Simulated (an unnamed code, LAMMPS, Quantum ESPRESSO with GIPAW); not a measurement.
# Separating shift and quadrupolar coupling in 17O MQMAS of a model amorphous silica with Si-H groups

The model is an amorphous silica with Si-H groups of 47 atoms, Si15H4O28, relaxed by DFT; shifts by GIPAW (PBE, against liquid water), field gradients by PAW. The triple-quantum MAS spectrum is simulated at 16.4 T (94.7 MHz, spin 5/2), sheared, with both axes in ppm so that δ_F1 = δ_iso − (10/17) δ_QIS and the centre of gravity δ_F2 = δ_iso + δ_QIS.

| ridge | atoms | δ_F1 (ppm) | δ_F2 (ppm) |
| --- | --- | --- | --- |
| 1 | 1 | 89.57 | 59.13 |
| 2 | 1 | 84.98 | 41.03 |
| 3 | 1 | 80.90 | 50.27 |
| 4 | 1 | 77.61 | 33.87 |
| 5 | 1 | 77.24 | 40.79 |
| 6 | 1 | 75.87 | 43.24 |
| 7 | 1 | 72.10 | 38.22 |
| 8 | 1 | 71.53 | 31.61 |
| 9 | 1 | 71.48 | 31.26 |
| 10 | 1 | 69.63 | 27.85 |
| 11 | 1 | 69.21 | 24.94 |
| 12 | 1 | 68.04 | 32.19 |
| 13 | 1 | 67.27 | 25.55 |
| 14 | 1 | 65.10 | 27.09 |
| 15 | 1 | 64.88 | 23.97 |
| 16 | 1 | 64.52 | 27.95 |
| 17 | 1 | 64.14 | 26.46 |
| 18 | 1 | 63.50 | 31.13 |
| 19 | 1 | 62.80 | 9.33 |
| 20 | 1 | 60.76 | 7.99 |
| 21 | 1 | 59.42 | 19.94 |
| 22 | 1 | 59.15 | 26.97 |
| 23 | 1 | 58.01 | 17.45 |
| 24 | 1 | 57.60 | 11.96 |
| 25 | 1 | 57.33 | 17.88 |
| 26 | 1 | 55.86 | 14.66 |
| 27 | 1 | 54.87 | 9.10 |
| 28 | 1 | 51.70 | 11.61 |

Q: What are the isotropic shift and the quadrupolar product behind each ridge?

δ_iso = (17 δ_F1 + 10 δ_F2) / 27 and δ_QIS = (17/27)(δ_F2 − δ_F1) = −6000 (P_Q/ν0)² ppm, with P_Q = |C_Q| (1 + η²/3)^½.

```csv
ridge,δ_iso (ppm),P_Q (MHz),surroundings in the model,mean bond (Å),bridge angle (°)
1,78.3,5.35,bridging Si-O-Si,1.634,136
2,68.7,6.43,bridging Si-O-Si,1.660,132
3,69.6,5.37,bridging Si-O-Si,1.630,134
4,61.4,6.42,bridging Si-O-Si,1.638,139
5,63.7,5.86,bridging Si-O-Si,1.638,133
6,63.8,5.54,bridging Si-O-Si,1.641,126
7,59.5,5.65,bridging Si-O-Si,1.646,124
8,56.7,6.13,bridging Si-O-Si,1.634,136
9,56.6,6.15,bridging Si-O-Si,1.638,133
10,54.2,6.27,bridging Si-O-Si,1.623,152
11,52.8,6.45,bridging Si-O-Si,1.643,139
12,54.8,5.81,bridging Si-O-Si,1.638,131
13,51.8,6.27,bridging Si-O-Si,1.609,159
14,51.0,5.98,bridging Si-O-Si,1.640,120
15,49.7,6.20,bridging Si-O-Si,1.623,149
16,51.0,5.87,bridging Si-O-Si,1.622,139
17,50.2,5.95,bridging Si-O-Si,1.632,135
18,51.5,5.52,bridging Si-O-Si,1.644,124
19,43.0,7.09,bridging Si-O-Si,1.625,177
20,41.2,7.05,bridging Si-O-Si,1.632,174
21,44.8,6.10,bridging Si-O-Si,1.640,132
22,47.2,5.50,bridging Si-O-Si,1.625,130
23,43.0,6.18,bridging Si-O-Si,1.633,138
24,40.7,6.55,bridging Si-O-Si,1.620,157
25,42.7,6.09,bridging Si-O-Si,1.626,140
26,40.6,6.23,bridging Si-O-Si,1.619,145
27,37.9,6.56,bridging Si-O-Si,1.615,161
28,36.9,6.14,bridging Si-O-Si,1.616,146
```

The last columns come from the model and can't be read from the spectrum alone. A cell this small, quenched at 20 K/ps, samples local units but gives no reliable shares of them. The Si-H groups were made from Si-F groups after the quench, so their surroundings are those of a fluorinated melt. In tests on four oxide crystals this set-up gave field gradients 4 to 9 % above those of a second PAW code at oxygen, and 6 % below at Al in corundum. The response used a single k-point, (¼, ¼, ¼). In tests on three oxide cells of about 25 atoms that left errors of 1 to 3.5 ppm on Si and Al, under 1 ppm on B, Li and H and 5 to 12 ppm on O (r.m.s., against a shifted 2×2×2 mesh); other nuclei were not tested. Spans missed by up to 10 ppm on Si and Al and by tens of ppm on O, so none are given for anions. The reference line of 17O has a scatter of 5.0 ppm.

Measured cost of this study's runs, whether or not they are used above (PBE, Si15H4O28, 47 atoms), on shared hosts:

| program | run | k-mesh | cutoff | hardware | wall time |
| --- | --- | --- | --- | --- | --- |
| unnamed code | SCF and fields at the nuclei | 2×2×2 | 420 eV | 5 threads of Intel Xeon at 2.30GHz | 45 s |

Each time is that of one step. Some steps read the files of earlier runs, which need not all be listed here.

[Logs are printed without paths, hosts, clocks, repeated set-up lines and the standing remarks that a program may print on its own settings, such as how far it seeks lower states.]

[Hosts, paths, dates, database ids (printed as entryN), source tags and the programs' standing remarks are cut or masked in the printed files.]

[Where a shifted k mesh is named, it is that of the shielding runs; field gradients and relaxations by the unnamed code can have run on the unshifted mesh.]

[This study's Quantum ESPRESSO runs used a patched development version (8.0dev).]
